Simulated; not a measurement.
# 1T-SnF2 monolayer in a perpendicular field, part 2 of 3

Wanted: the out-of-plane response of the 1T-SnF2 monolayer. A positive field points along +c.

Plane-wave DFT, RPBE-D3(BJ), built-in PAW (the session's first sound run).

So far. Step 2 (Relaxation): The lattice constant a goes from 2.659 to 3.758 Å.

### 3. Atoms held, field 0

A sawtooth potential applies the field, turning back in the middle of the vacuum. With the dipole correction the typed value is the field outside the slab. The induced dipole is small, so the SCF threshold is tight.

The cell differs from the one that the last finished run ended in (c 28.350 → 20.182 Å).

Contents of input.yaml:

```yaml
crystal:
  lattice:
    - [3.7577731082, 0.0, 0.0]
    - [-1.8788865541, 3.2543269734, 0.0]
    - [0.0, 0.0, 20.1818482313]
  atoms:
    - { symbol: F, position: [0.6666666667, 0.3333333333, 0.445945282] }
    - { symbol: Sn, position: [0.0, 0.0, 0.5] }
    - { symbol: F, position: [0.3333333333, 0.6666666667, 0.554054718] }
kpoints:
  mp_grid: { grid: [18, 18, 1] }
  band_path:
    path: [[0, 0, 0], [0.5, 0, 0], [0.33333333, 0.33333333, 0], [0, 0, 0]]
    npoints: 16
hamiltonian:
  xc: rpbe
  dispersion: d3bj
scf:
  occupations: { method: fermi_dirac, width: 0.05 }
  convergence: { dr2_threshold: 1.0e-10 }
efield:
  axis: 3
  dipole_correction: true
  ramp_position: 0.97
  ramp_width: 0.06
  amplitude: 0
output:
  dos: { projected: true, e_range: [-6, 5] }
  bader: true
  write_potential: true
  write_density: true
  volumetric_format: npy
  elf: true
```

Started as:

```console
$ dft run input.yaml --threads 2 --pin off --max-ram 3072MiB --backend cpu --events-out ev --progress --plain --runs-dir out
```

Numbers of over 12 decimals in the logs are rounded to 6 here.

What it wrote:

```text
[...]
Crystal: 3 atoms, lattice volume = 246.804 Å³
Basis set: ecut = 420 eV, 4855 PW (Γ)
Bands: 18, of which v1, the nominal top of the filled ones, is band 14 counted from 1 (13 counted from 0)
Symmetry: 6 space group operations
k-points: 37 of 324 (time reversal used)
[...]
SCF iter   1: F=—  HF=-7655.592265 eV  |F-HF|=—  |Δ(HF+E_count)|=         —  Δρ=3.77e-3  dr2=3.44e-2  ethr=1.77e-3  p=0.000 e·Å  D=7.41e-14 V/Å  ΔV_dip=-0.00 eV  dr2_dipole=7.11e-12  V_vac-E_F(+/−)=4.95/4.95 eV  ⟨swp⟩=6.5  Hψ=3688  notcnv=0
efield: sawtooth ramp at fractional position 0.9700 (set: `efield.ramp_position`, or a place that a band, a saddle search or an elastic batch's reference lends), width 0.0600; the density the first Hamiltonian is built on has a dipole p = 0.000 e·Å; the dipole correction subtracts the counter field D = 7.41e-14 V/Å, which shifts the + side's vacuum level by -0.00 eV against the − side's; the planar-averaged density in the ramp window peaks in size at 5.9e-6 e/Å³
[...]
SCF iter   2: F=—  HF=-7655.588741 eV  |F-HF|=—  |Δ(HF+E_count)|=   3.52e-3  Δρ=3.24e-3  dr2=1.33e-2  ethr=1.23e-4  p=-0.000 e·Å  D=-1.61e-6 V/Å  ΔV_dip=0.00 eV  dr2_dipole=2.82e-11  V_vac-E_F(+/−)=4.89/4.89 eV  ⟨swp⟩=2.0  Hψ=1628  notcnv=0
[...]
SCF iter  10: F=-7655.586197 eV  HF=-7655.586197 eV  |F-HF|=4.73e-11  |Δ(HF+E_count)|=  2.17e-10  Δρ=9.38e-8  dr2=1.10e-11  ethr=1.00e-12  p=0.000 e·Å  D=1.81e-7 V/Å  ΔV_dip=-0.00 eV  dr2_dipole=1.51e-15  V_vac-E_F(+/−)=4.91/4.91 eV  ⟨swp⟩=3.0  Hψ=2526  notcnv=0
SCF 1 converged in 10 iterations: F = -7655.586197 eV  dr2 = 1.10e-11
[...]
NSCF: frozen V_eff on 49 k-points
efield: sawtooth ramp at fractional position 0.9700 (kept from the solve that this one continues, or follows in the run), width 0.0600; the density the first Hamiltonian is built on has a dipole p = 0.000 e·Å; the dipole correction subtracts the counter field D = 1.81e-7 V/Å, which shifts the + side's vacuum level by -0.00 eV against the − side's; the planar-averaged density in the ramp window peaks in size at 4.8e-8 e/Å³
[...]
SCF converged after 10 iterations
Free energy (F): -7655.586197 eV
[...]
Internal energy: -7655.586197 eV  (E = F + TS)
E sigma→0 (E₀):  -7655.586197 eV
Fermi energy:    -2.435246 eV
Dipole field:    D = 0.000000 V/Å  (p = 0.000000 e·Å, saw-weighted, corrected)
Work function:   Φ+ = 4.9121 eV   Φ− = 4.9121 eV
Levels:          The Fermi level and band energies are counted from a zero that moves with the ramp; work functions are not
[...]
--- Band table (eV; the first three rows and the last of 37) ---
  k-point 0: bands = [... 10 lower, -7.3225, -7.3225, -6.8820, -5.6556, -1.2679, 1.9840, 2.3784, 2.7018]
  k-point 1: bands = [... 10 lower, -7.2958, -7.2704, -6.8715, -5.5910, -1.2081, 2.0044, 2.4210, 2.7112]
  k-point 2: bands = [... 10 lower, -7.2906, -7.2131, -6.8511, -5.4143, -1.0372, 2.0147, 2.5481, 2.5841]
  k-point 36: bands = [... 10 lower, -7.7482, -6.8798, -6.8798, -3.6770, 1.2552, 1.2552, 1.2763, 5.6997]
--- Bader charges: 3 sites ---
  site symbol  charge [e]  shift [e]
     0      F     -0.8043     0.0003
     1     Sn      1.6087     0.0007
     2      F     -0.8043     0.0003
  estimated error of the sums over rays = 1.5e-4 e
```

The job ended after 57 s (2 threads of Arm Neoverse N1, shared host; peak memory 0.5 GiB).

In the SCF lines HF is the Harris–Foulkes energy and dr2 the Hartree energy of the density residual, in eV; the loop may stop once dr2 is under the threshold and the program's other checks hold. Hψ counts applications of the Hamiltonian.

This step gave:

| Property | Result |
| --- | --- |
| dipole along the normal | 1.83e-7 e·Å |
| gap along the path | 2.409 eV |
| smallest direct gap along the path | 3.705 eV |
| ionisation energy, upper face | 6.154 eV |
| electron affinity, upper face | 3.745 eV |
| gap, the smaller of path and mesh | 2.409 eV |

Running mean over a fixed 2.5 Å (it still follows the layers) of the planar mean; the ramp of the sawtooth is left out. Electron's electrostatic potential energy less the Fermi level against z:

```tsv
z (Å)	electron's electrostatic potential energy less the Fermi level (eV)
2.84	4.91
3.29	4.91
3.59	4.91
4.04	4.91
4.34	4.91
4.78	4.91
5.23	4.91
5.53	4.91
5.98	4.91
6.43	4.90
6.73	4.87
7.18	4.68
7.47	4.16
7.92	2.67
8.37	0.861
8.67	-0.0626
9.12	-1.28
9.57	-2.86
9.87	-3.74
10.32	-3.74
10.61	-2.86
11.06	-1.28
11.51	-0.0626
11.81	0.861
12.26	2.67
12.71	4.16
13.01	4.68
13.45	4.87
13.75	4.90
14.20	4.91
14.65	4.91
14.95	4.91
15.40	4.91
15.85	4.91
16.15	4.91
16.59	4.91
16.89	4.91
17.34	4.91
```

The density of states has structure finer than the step of the table below, so its rows give means over 0.25 eV, whole bins alone (the curve runs from -6 to 3.15 eV). Peaks (eV: height): -5.970: 10.9, -4.870: 17.7, -4.650: 14.7, -4.400: 47.7.

Density of states against energy, zero at the Fermi level of the run, which the smearing sets inside the gap; means over each step:

energy (eV), density of states (states/eV a cell) and a bar:
```
    -5.75        4.9 ##############
    -5.50        3.5 ##########
    -5.25        3.0 ########
    -5.00        4.6 #############
    -4.75        7.6 ######################
    -4.50       10.6 ##############################
    -4.25        0.5 #
    -4.00        0.0 
    -3.75        0.0 
    -3.50        0.0 
    -3.25        0.1 
    -3.00        0.4 #
    -2.75        0.5 #
    -2.50        0.6 ##
    -2.25        0.7 ##
    -2.00        0.9 ###
    -1.75        1.4 ####
    -1.50        2.6 #######
    -1.25        0.9 ###
    -1.00        0.0 
    -0.75        0.0 
    -0.50        0.0 
    -0.25        0.0 
     0.00        0.0 
     0.25        0.0 
     0.50        0.0 
     0.75        0.0 
     1.00        0.0 
     1.25        0.3 #
     1.50        0.4 #
     1.75        0.5 #
     2.00        0.6 ##
     2.25        1.9 #####
     2.50        1.9 #####
     2.75        1.1 ###
     3.00        0.8 ##
```

Projected DOS per atom over height of the atomic layer and energy from the Fermi level. Layers: F Sn F from below.

Ten even steps from '0' (0.0 states/eV) to '9' (4.5 states/eV), each cell a mean:
```
010
030
020
000
000
000
000
000
000
000
000
121
000
000
000
000
000
000
909
505
303
414
```
Columns: height of the atomic layer (Å) from 9 to 11.2; rows upwards: energy from the Fermi level (eV) from -5.96 to 3.13.

The electronic bands at the labelled points (eV, zero at the Fermi level of the run, which the smearing sets inside the gap):

```tsv
point	band 11	band 12	band 13	band 14	band 15	band 16	band 17	band 18
Γ	-4.89	-4.89	-4.45	-3.22	1.17	4.42	4.81	5.14
halfway	-4.86	-4.69	-4.39	-2.30	2.11	3.67	5.35	5.62
M	-4.81	-4.65	-4.43	-1.51	2.19	3.75	5.71	6.94
halfway	-5.08	-4.54	-4.41	-1.38	2.65	3.76	4.86	7.28
K	-5.31	-4.44	-4.44	-1.24	3.69	3.69	3.71	8.13
halfway	-4.91	-4.68	-4.39	-2.08	2.42	3.46	5.36	5.61
Γ	-4.89	-4.89	-4.45	-3.22	1.17	4.42	4.81	5.14
```

Valence density in the ca plane at fractional y = 0.000, with atoms of Sn within 0.2 Å of it. It is the smooth field of the valence electrons, not physical close to the nuclei.

Ten steps, logarithmic in the rise over the least value, from '0' (0 e/Å³) to '9' (13 e/Å³), each cell a mean:
```
00000000000000000000136897410000000000000000
00000000000000000000124665310000000000000000
00000000000000000000012332110000000000000000
00000000000000000000111111110000000000000000
00000000000000000000111111111000000000000000
00000000000000000000111111111000000000000000
00000000000000000000111221110000000000000000
00000000000000000000013443210000000000000000
00000000000000000000125786310000000000000000
00000000000000000000137998420000000000000000
```
Columns run along c (16.0 Å, from fractional 0.08 to 0.87 of the cell), rows up along a (3.8 Å). Atoms in or near the plane, at fractional coordinates: Sn at (0.50, 0.00).

Electrostatic potential energy in the ca plane at fractional y = 0.000, with atoms of Sn within 0.2 Å of it. With pseudopotentials it is smooth inside the atoms' cores, unlike the true potential.

Ten even steps from '0' (-16 eV) to '9' (3 eV), each cell a mean:
```
99999999999999999998612995047899999999999999
99999999999999999998730120168999999999999999
99999999999999999999864112578999999999999999
99999999999999999999987667889999999999999999
99999999999999999999988888899999999999999999
99999999999999999999988777899999999999999999
99999999999999999999876445789999999999999999
99999999999999999998751000378999999999999999
99999999999999999998620672057899999999999999
99999999999999999998504998037899999999999999
```
Columns run along c (16.0 Å, from fractional 0.08 to 0.87 of the cell; values clipped at the 3rd and 97th percentile), rows up along a (3.8 Å). Atoms in or near the plane, at fractional coordinates: Sn at (0.50, 0.00).

ELF in the ca plane at fractional y = 0.000, with atoms of Sn within 0.2 Å of it. It is the smooth field of the valence electrons, not physical close to the nuclei.

Ten even steps from '0' (0.00) to '9' (0.40), each cell a mean:
```
00000000000000000014896104996200000000000000
00000000000000000001478768852000000000000000
00000000000000000001235776421100000000000000
00000000000000000124542332344310000000000000
00000000000000000136873112687521000000000000
00000000000000000135763112476420000000000000
00000000000000000012233554332100000000000000
00000000000000000001257888631000000000000000
00000000000000000002688326974100000000000000
00000000000000000015995002998200000000000000
```
Columns run along c (16.0 Å, from fractional 0.08 to 0.87 of the cell), rows up along a (3.8 Å). Atoms in or near the plane, at fractional coordinates: Sn at (0.50, 0.00).

The gap is 2.41 eV, with the valence edge 6.15 eV and the conduction edge 3.74 eV under the upper vacuum level.

### 4. Single point, field 0.03 V/Å

input.yaml, as its differences from that of step 3:

```diff
@@ -25,6 +25,4 @@
   ramp_width: 0.06
-  amplitude: 0
+  amplitude: 0.03
 output:
-  dos: { projected: true, e_range: [-6, 5] }
-  bader: true
   write_potential: true
@@ -32,2 +30 @@
   volumetric_format: npy
-  elf: true
```

What it wrote:

```text
[...]
Crystal: 3 atoms, lattice volume = 246.804 Å³
Basis set: ecut = 420 eV, 4855 PW (Γ)
Bands: 18, of which v1, the nominal top of the filled ones, is band 14 counted from 1 (13 counted from 0)
Symmetry: 6 space group operations
k-points: 37 of 324 (time reversal used)
[...]
--- Band table (eV; the first three rows and the last of 37) ---
  k-point 0: bands = [... 10 lower, -7.3218, -7.3218, -6.8821, -5.6556, -1.2680, 1.9639, 2.3917, 2.6878]
  k-point 1: bands = [... 10 lower, -7.2956, -7.2702, -6.8716, -5.5910, -1.2082, 1.9862, 2.4305, 2.7013]
  k-point 2: bands = [... 10 lower, -7.2905, -7.2130, -6.8511, -5.4143, -1.0373, 2.0046, 2.5068, 2.6284]
  k-point 36: bands = [... 10 lower, -7.7482, -6.8835, -6.8761, -3.6770, 1.2551, 1.2551, 1.2762, 5.6673]
[key lines of the parts left out:]
SCF converged after 11 iterations
Free energy (F): -7655.586283 eV
Fermi energy:    -2.435308 eV
Dipole field:    D = 0.004186 V/Å  (p = 0.005710 e·Å, saw-weighted, corrected)
```

It took 46 s on 2 threads; peak memory 0.49 GiB.

The dipole is 0.00571 e·Å, and the gap 2.409 eV.

### 5. Atoms held, field -0.03 V/Å

input.yaml, as its differences from that of step 4:

```diff
@@ -25,3 +25,3 @@
   ramp_width: 0.06
-  amplitude: 0.03
+  amplitude: -0.03
 output:
```

What it wrote:

```text
[...]
Crystal: 3 atoms, lattice volume = 246.804 Å³
Basis set: ecut = 420 eV, 4855 PW (Γ)
Bands: 18, of which v1, the nominal top of the filled ones, is band 14 counted from 1 (13 counted from 0)
Symmetry: 6 space group operations
k-points: 37 of 324 (time reversal used)
[...]
--- Band table (eV; the first three rows and the last of 37) ---
  k-point 0: bands = [... 10 lower, -7.3218, -7.3218, -6.8821, -5.6556, -1.2680, 1.9639, 2.3917, 2.6878]
  k-point 1: bands = [... 10 lower, -7.2956, -7.2702, -6.8716, -5.5910, -1.2082, 1.9862, 2.4305, 2.7013]
  k-point 2: bands = [... 10 lower, -7.2905, -7.2130, -6.8511, -5.4143, -1.0373, 2.0046, 2.5068, 2.6284]
  k-point 36: bands = [... 10 lower, -7.7482, -6.8835, -6.8761, -3.6770, 1.2551, 1.2551, 1.2762, 5.6673]
[key lines of the parts left out:]
SCF converged after 11 iterations
Free energy (F): -7655.586283 eV
Fermi energy:    -2.435308 eV
Dipole field:    D = -0.004187 V/Å  (p = -0.005710 e·Å, saw-weighted, corrected)
```

Run time: 42 s. Hardware: 2 threads; peak memory 0.5 GiB; 52 s of CPU time.

The dipole is -0.00571 e·Å, and the gap 2.409 eV.

### 6. Atoms held, field 0.15 V/Å

input.yaml, as its differences from that of step 5:

```diff
@@ -25,3 +25,3 @@
   ramp_width: 0.06
-  amplitude: -0.03
+  amplitude: 0.15
 output:
```

What it wrote:

```text
[...]
Crystal: 3 atoms, lattice volume = 246.804 Å³
Basis set: ecut = 420 eV, 4855 PW (Γ)
Bands: 18, of which v1, the nominal top of the filled ones, is band 14 counted from 1 (13 counted from 0)
Symmetry: 6 space group operations
k-points: 37 of 324 (time reversal used)
[...]
--- Band table (eV; the first three rows and the last of 37) ---
  k-point 0: bands = [... 10 lower, -7.3099, -7.3099, -6.8837, -5.6555, -1.2702, 1.6499, 2.3774, 2.6631]
  k-point 1: bands = [... 10 lower, -7.2913, -7.2661, -6.8731, -5.5910, -1.2105, 1.6859, 2.3894, 2.6958]
  k-point 2: bands = [... 10 lower, -7.2887, -7.2112, -6.8522, -5.4145, -1.0396, 1.7787, 2.3228, 2.7355]
  k-point 36: bands = [... 10 lower, -7.7488, -6.8984, -6.8616, -3.6777, 1.2542, 1.2543, 1.2749, 5.5202]
[key lines of the parts left out:]
SCF converged after 12 iterations
Free energy (F): -7655.588339 eV
Fermi energy:    -2.436775 eV
Dipole field:    D = 0.020938 V/Å  (p = 0.028558 e·Å, saw-weighted, corrected)
```

The job ended after 39 s (2 threads; peak memory 0.49 GiB).

The dipole is 0.0286 e·Å, and the gap 2.408 eV.

### 7. Atoms held, field 0.25 V/Å

input.yaml, as its differences from that of step 6:

```diff
@@ -25,3 +25,3 @@
   ramp_width: 0.06
-  amplitude: 0.15
+  amplitude: 0.25
 output:
```

What it wrote:

```text
[...]
Crystal: 3 atoms, lattice volume = 246.804 Å³
Basis set: ecut = 420 eV, 4855 PW (Γ)
Bands: 18, of which v1, the nominal top of the filled ones, is band 14 counted from 1 (13 counted from 0)
Symmetry: 6 space group operations
k-points: 37 of 324 (time reversal used)
[...]
--- Band table (eV; the first three rows and the last of 37) ---
  k-point 0: bands = [... 10 lower, -7.2948, -7.2948, -6.8867, -5.6554, -1.2744, 1.2610, 2.0817, 2.8413]
  k-point 1: bands = [... 10 lower, -7.2839, -7.2591, -6.8758, -5.5910, -1.2147, 1.3019, 2.1072, 2.7996]
  k-point 2: bands = [... 10 lower, -7.2855, -7.2078, -6.8542, -5.4148, -1.0440, 1.4211, 2.1299, 2.5826]
  k-point 36: bands = [... 10 lower, -7.7498, -6.9110, -6.8498, -3.6791, 1.2525, 1.2527, 1.2725, 5.3711]
[key lines of the parts left out:]
SCF converged after 12 iterations
Free energy (F): -7655.592147 eV
Fermi energy:    -2.439530 eV
Dipole field:    D = 0.034904 V/Å  (p = 0.047606 e·Å, saw-weighted, corrected)
```

Run time: 42 s. Hardware: 2 threads; peak memory 0.49 GiB; 53 s of CPU time.

The dipole is 0.0476 e·Å, and the gap 2.405 eV.

### 8. Atoms held, field -0.25 V/Å

input.yaml, as its differences from that of step 7:

```diff
@@ -25,4 +25,6 @@
   ramp_width: 0.06
-  amplitude: 0.25
+  amplitude: -0.25
 output:
+  dos: { projected: true, e_range: [-6, 5] }
+  bader: true
   write_potential: true
@@ -30 +32,2 @@
   volumetric_format: npy
+  elf: true
```

What it wrote:

```text
[...]
Crystal: 3 atoms, lattice volume = 246.804 Å³
Basis set: ecut = 420 eV, 4855 PW (Γ)
Bands: 18, of which v1, the nominal top of the filled ones, is band 14 counted from 1 (13 counted from 0)
Symmetry: 6 space group operations
k-points: 37 of 324 (time reversal used)
[...]
k-point 2: bands = [... 10 lower, -7.2855, -7.2078, -6.8542, -5.4148, -1.0440, 1.4211, 2.1299, 2.5826]
  k-point 36: bands = [... 10 lower, -7.7498, -6.9110, -6.8498, -3.6791, 1.2525, 1.2527, 1.2725, 5.3711]
--- Bader charges: 3 sites ---
  site symbol  charge [e]  shift [e]
     0      F     -0.7991     0.0003
     1     Sn      1.6087     0.0007
     2      F     -0.8096     0.0003
  estimated error of the sums over rays = 2.0e-4 e
[key lines of the parts left out:]
SCF converged after 12 iterations
Free energy (F): -7655.592147 eV
Fermi energy:    -2.439530 eV
Dipole field:    D = -0.034903 V/Å  (p = -0.047605 e·Å, saw-weighted, corrected)
```

The job ended after 76 s (2 threads; peak memory 0.49 GiB).

The dipole is -0.0476 e·Å, and the gap 2.405 eV.

### 9. Response, atoms held

This step: plane-wave DFT, RPBE-D3(BJ), built-in PAW; response to a field along the normal, atoms held.

The dipoles give the slope, and the difference of two potentials shows where the field is screened.

Numbers from this step:

* equivalent conductor thickness p/(ε₀AE): 2.816 Å
* distance between the outer atoms: 2.182 Å

The dipole of the cell by applied field:

```tsv
applied field (V/Å)	dipole of the cell (e·Å)
-0.250	-0.0476
-0.030	-0.00571
0.000	1.8e-7
0.030	0.00571
0.150	0.0286
0.250	0.0476
```

Local field over the applied field, running mean. From the potentials at -0.03 and 0.03 V/Å; running mean over 2.5 Å. Local field over applied field against z:

z (Å), local field over applied field and a bar from the least value:
```
      4.5      1.000 ##############################
      5.0      0.999 ##############################
      5.5      0.998 ##############################
      6.0      0.994 ##############################
      6.5      0.981 #############################
      7.0      0.945 ############################
      7.5      0.865 #########################
      8.0      0.737 ####################
      8.5      0.567 ##############
      9.0      0.398 ########
      9.5      0.254 ###
     10.0      0.184 
     10.5      0.217 #
     11.0      0.341 ######
     11.5      0.504 ############
     12.0      0.678 ##################
     12.5      0.825 ########################
     13.0      0.922 ###########################
     13.5      0.971 #############################
     14.0      0.991 ##############################
     14.5      0.997 ##############################
     15.0      0.999 ##############################
     15.5      1.000 ##############################
     16.0      1.000 ##############################
```

Electrons, planar mean, per unit field. Induced electron density against z:

z (Å), induced electron density (e/Å³ per V/Å) and a bar from the least value:
```
     4.04    0.00000 ###############
     4.48    0.00000 ###############
     4.93    0.00000 ###############
     5.23    0.00000 ###############
     5.68    0.00001 ###############
     6.13    0.00003 ###############
     6.58    0.00010 ###############
     7.03    0.00028 ################
     7.33    0.00052 #################
     7.77    0.00124 ####################
     8.22    0.00252 #########################
     8.67    0.00235 #########################
     9.12    0.00366 ##############################
     9.42    0.00168 ######################
     9.87   -0.00008 ###############
    10.32    0.00008 ###############
    10.76   -0.00168 ########
    11.06   -0.00366 
    11.51   -0.00235 #####
    11.96   -0.00252 #####
    12.41   -0.00124 ##########
    12.86   -0.00052 #############
    13.16   -0.00028 ##############
    13.60   -0.00010 ###############
    14.05   -0.00003 ###############
    14.50   -0.00001 ###############
    14.95    0.00000 ###############
    15.25    0.00000 ###############
    15.70    0.00000 ###############
    16.15    0.00000 ###############
```

The smaller of the gaps on the path and on the k-mesh, counted as 0 under 0.03 eV. The gap stays at 2.41 eV for applied field from -0.25 to 0.25 V/Å.

By hand: between -0.03 and 0.03 V/Å the dipole changes by 0.01142 e·Å, a slope of 0.1903 e·Å²/V. A perfect conductor of thickness t has p = ε₀AEt, so t = 180.95 × 0.1903 / 12.229 = 2.82 Å (e/ε₀ = 180.95 V·Å, A in Å²).

The induced dipole is that of a conductor 2.82 Å thick.

[end of part 2 of 3]

[Logs are printed without paths, hosts, clocks, repeated set-up lines and the standing remarks that a program may print on its own settings, such as how far it seeks lower states.]

[Hosts, paths, dates, database ids (printed as entryN), source tags and the programs' standing remarks are cut or masked in the printed files.]

[Maps of the electrostatic potential energy from the program leave out the sawtooth potential of an applied field or a dipole correction, so their vacuum need not be flat; planar profiles and work functions include it.]
